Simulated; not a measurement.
**KTaTe3 (built on the sites of a database entry of KTaO3): phonon inputs changed**

Wanted: the effect of changed and faulty phonon settings on KTaTe3 (built on the sites of a database entry of KTaO3).

Main program and level: unnamed code; DFT PBEsol, scalar-relativistic, plane waves, PAW.

This is a report of a sequence of runs, with most program output left out.

The structure was built from a prototype and need not be the compound's stable phase.

## 1. The structure

It takes space group Pm-3m (No. 221, cubic). The conventional cell has a = 5.448 Å, b = 5.448 Å, c = 5.448 Å, α = 90.00°, β = 90.00°, γ = 90.00°. Nearest to K lie 12 Te at 3.85 Å. Nearest to Ta lie 6 Te at 2.72 Å. Nearest to Te lie 2 Ta at 2.72 Å and 4 K at 3.85 Å. Farther neighbours and most contacts between anions are not listed.

## 2. Zone-centre response

The cell comes from relaxations at this level that are not shown. The zone centre comes first: it holds the modes that light can see, as far as symmetry allows. No field response is asked, since the mesh shows no gap.

Contents of input.yaml:

```yaml
crystal:
  lattice:
    - [5.4478105987, 0.0, 0.0]
    - [0.0, 5.4478105987, 0.0]
    - [0.0, 0.0, 5.4478105987]
  atoms:
    - { symbol: K, position: [0.5, 0.5, 0.5] }
    - { symbol: Ta, position: [0.0, 0.0, 0.0] }
    - { symbol: Te, position: [0.5, 0.0, 0.0] }
    - { symbol: Te, position: [0.0, 0.5, 0.0] }
    - { symbol: Te, position: [0.0, 0.0, 0.5] }
kpoints:
  mp_grid: { grid: [8, 8, 8] }
hamiltonian:
  xc: pbesol
scf:
  occupations: { method: methfessel_paxton, width: 0.2 }
output:
  eigenvalues: true
phonons:
  method: dfpt
```

On the command line:

```sh
$ dft run input.yaml --threads 8 --pin off --max-ram 14336MiB --backend cpu --events-out ev --progress --plain --runs-dir out
```

Wall time 70 s (8 threads of Arm Neoverse V1, shared host); peak memory 3 GiB; 8.8 min of CPU time.

Numbers from this step:

| Property | Result |
| --- | --- |
| volume per atom | 32.34 Å³ |
| gap on the k-mesh | 0 eV |
| sum-rule residual before enforcement | 3.61e-5 eV/Å² |
| point group | m-3m |
| highest optical mode at the zone centre (no LO-TO term) | 181.7 cm⁻¹ |
| lowest optical zone-centre mode | 13.68 cm⁻¹ |

Patterns of degenerate modes are one choice out of their space. The modes at Γ (shares of kinetic energy by element, %):

```tsv
mode	frequency (cm⁻¹)	symmetry	K %	Ta %	Te %
1	0.0	acoustic	6	30	63
2	0.0	acoustic	6	30	63
3	0.0	acoustic	6	30	64
4	13.7	T1u	14	46	39
5	13.7	T1u	14	46	39
6	13.7	T1u	14	46	39
7	32.5	T2u	0	0	100
8	32.5	T2u	0	0	100
9	32.5	T2u	0	0	100
10	63.0	T1u	79	2	19
11	63.0	T1u	79	2	19
12	63.0	T1u	79	2	19
13	181.7	T1u	0	22	78
14	181.7	T1u	0	22	78
15	181.7	T1u	0	22	78
```

Displacements in mode 6 (13.7 cm⁻¹), the largest set to 1:
```
K1  -0.06 -1.00 -0.31
Ta2  0.05  0.84  0.26
Te3  0.02 -0.61 -0.19
Te4 -0.04  0.33 -0.19
Te5 -0.04 -0.61  0.10
```

Displacements in mode 13 (181.7 cm⁻¹), the largest set to 1:
```
K1   0.00  0.03 -0.01
Ta2  0.00 -0.46  0.17
Te3  0.00 -0.18  0.07
Te4  0.00  1.00  0.07
Te5  0.00 -0.18 -0.37
```

Before it was imposed, the acoustic sum rule was missed by 3.6e-5 eV/Å². Small misses are needed for a sound result but don't prove that mesh and cutoff are converged. The lowest optical mode is real, 13.7 cm⁻¹.

## 3. Phonons on a q mesh

Stability and thermal properties need the whole zone. Linear response on a 2×2×2 q mesh gives force constants as far as a supercell of that size would.

input.yaml: that of step 2 with these lines changed.

```diff
@@ -21 +21,8 @@
   method: dfpt
+  qmesh: [2, 2, 2]
+  temperatures: { t_max: 1000, t_step: 50 }
+  qpath:
+    path:
+      - [[0.0, 0.0, 0.0], [0.0, 0.5, 0.0], [0.5, 0.5, 0.0], [0.0, 0.0, 0.0], [0.5, 0.5, 0.5], [0.0, 0.5, 0.0]]
+      - [[0.5, 0.5, 0.5], [0.5, 0.5, 0.0]]
+    npoints: 10
```

It took 5.6 min on 8 threads; peak memory 2.5 GiB; 43 min of CPU time.

This step gave:

* sum-rule residual before enforcement: 3.49e-5 eV/Å²
* lowest frequency on the path: -32.52 cm⁻¹
* highest frequency on the path or at a solved wavevector: 208.8 cm⁻¹
* lowest mode on the q mesh (acoustic modes at Γ apart): -32.52 cm⁻¹

Frequencies (cm⁻¹) solved at each irreducible wavevector; negative means imaginary. Frequencies by wavevector, by row:

```tsv
q in reciprocal lattice units	star	mode 1	mode 2	mode 3	mode 4	mode 13	mode 14	mode 15
0 0 0	1	0	0	0	13.7	181.7	181.7	181.7
0 0 -0.5	3	-15.6	-15.6	31.3	31.3	179.1	179.1	180.8
0 -0.5 -0.5	3	-31.3	-23.7	39.8	39.8	105.5	176.8	194.7
-0.5 -0.5 -0.5	1	-32.5	-32.5	-32.5	-29.4	103.6	103.6	208.1
```

Symmetry leaves 4 wavevectors to solve. The lowest mode among them, the acoustic zeros apart, lies at q = (-0.5, -0.5, -0.5) and is imaginary, 32.5i cm⁻¹, so the energy falls along it.

## 4. Test: a larger cell

The change under test: a larger cell. A larger cell should soften most modes. Against the base run the input also has a cap on SCF iterations.

input.yaml: that of step 3 with these lines changed.

```diff
@@ -2,5 +2,5 @@
   lattice:
-    - [5.4478105987, 0.0, 0.0]
-    - [0.0, 5.4478105987, 0.0]
-    - [0.0, 0.0, 5.4478105987]
+    - [5.7746792346, 0.0, 0.0]
+    - [0.0, 5.7746792346, 0.0]
+    - [0.0, 0.0, 5.7746792346]
   atoms:
@@ -17,2 +17,3 @@
   occupations: { method: methfessel_paxton, width: 0.2 }
+  max_iter: 50
 output:
```

Elapsed: 4 min, on 8 threads; peak memory 2.9 GiB.

The run was cut off at the time limit after its SCF cycle had converged; no result of it is taken.

The program's message: “Warning: RAYON_”

The fault put into the input: a cell 6 % too long on each side.

## 5. Test: shifted k mesh

The change under test: shifted k mesh. A shifted mesh samples other points and can lower the symmetry.

input.yaml, the sections that differ from step 4:

```yaml
crystal:
  lattice:
    - [5.4478105987, 0.0, 0.0]
    - [0.0, 5.4478105987, 0.0]
    - [0.0, 0.0, 5.4478105987]
  atoms:
    - { symbol: K, position: [0.5, 0.5, 0.5] }
    - { symbol: Ta, position: [0.0, 0.0, 0.0] }
    - { symbol: Te, position: [0.5, 0.0, 0.0] }
    - { symbol: Te, position: [0.0, 0.5, 0.0] }
    - { symbol: Te, position: [0.0, 0.0, 0.5] }
kpoints:
  mp_grid: { grid: [8, 8, 8], shift: [0.5, 0.5, 0.5] }
scf:
  occupations: { method: methfessel_paxton, width: 0.2 }
# hamiltonian, output, phonons: as in step 4
```

Elapsed: 3 min, on 8 threads; peak memory 1.7 GiB.

Numbers from this step:

```
sum-rule residual before enforcement                    : 8.27e-5 eV/Å²
lowest frequency on the path                            : -36.74 cm⁻¹
highest frequency on the path or at a solved wavevector : 209.2 cm⁻¹
highest optical mode at the zone centre (no LO-TO term) : 179.8 cm⁻¹
lowest optical zone-centre mode                         : 18.93 cm⁻¹
lowest mode on the q mesh (acoustic modes at Γ apart)   : -36.74 cm⁻¹
```

Frequencies (cm⁻¹) solved at each irreducible wavevector; negative means imaginary. Frequencies by wavevector, by row:

```tsv
q in reciprocal lattice units	star	mode 1	mode 2	mode 3	mode 4	mode 13	mode 14	mode 15
0 0 0	1	0	0	0	18.9	179.8	179.8	179.8
0 0 -0.5	3	-16.9	-16.9	35.6	35.6	177.5	177.5	184.4
0 -0.5 -0.5	3	-36.1	-27.2	42.9	42.9	116.6	175.5	197.1
-0.5 -0.5 -0.5	1	-36.7	-36.7	-36.7	52.2	113.8	113.8	209.2
```

Patterns of degenerate modes are one choice out of their space. Modes at Γ, with each element's share of the kinetic energy:

```tsv
mode	frequency (cm⁻¹)	symmetry	K %	Ta %	Te %
1	0.0	acoustic	6	30	64
2	0.0	acoustic	6	30	64
3	0.0	acoustic	6	30	64
4	18.9	T1u	16	47	37
5	18.9	T1u	16	47	37
6	18.9	T1u	16	47	37
7	37.4	T2u	0	0	100
8	37.4	T2u	0	0	100
9	37.4	T2u	0	0	100
10	62.2	T1u	78	2	20
11	62.2	T1u	78	2	20
12	62.2	T1u	78	2	20
13	179.8	T1u	0	20	80
14	179.8	T1u	0	20	80
15	179.8	T1u	0	20	80
```

With shifted k mesh the modes on the same q mesh, paired by rank, move by up to 81.6 cm⁻¹.

## 6. What came out

| Item | Value |
| --- | --- |
| highest optical mode at the zone centre (no LO-TO term), base | 182 cm⁻¹ |
| lowest optical zone-centre mode, base | 13.7 cm⁻¹ |
| highest optical mode at the zone centre (no LO-TO term), shifted k mesh | 180 cm⁻¹ |
| lowest optical zone-centre mode, shifted k mesh | 18.9 cm⁻¹ |

With a larger cell the run was stopped at its time limit after 240 s, which says nothing on the setting. With shifted k mesh the modes on the same q mesh, paired by rank, move by up to 81.6 cm⁻¹. The base run itself has imaginary modes: it ran to its end, but the structure is not a minimum. With no gap, or one that is small against the smearing, the frequencies hang on the k mesh and the smearing, most of all near Kohn anomalies. An optical mode within 15 cm⁻¹ of zero is at the mercy of small errors in the force constants, and even its sign is uncertain. Spin-orbit coupling is left out, which can matter for the heavy elements here. The starting cell was built on a prototype and not taken from a measurement, so the phase need not exist. These are harmonic frequencies at zero temperature: anharmonic shifts, linewidths and thermal expansion are left out.

[Logs are printed without paths, hosts, clocks, repeated set-up lines and the standing remarks that a program may print on its own settings, such as how far it seeks lower states.]

[Hosts, paths, dates, database ids (printed as entryN), source tags and the programs' standing remarks are cut or masked in the printed files.]
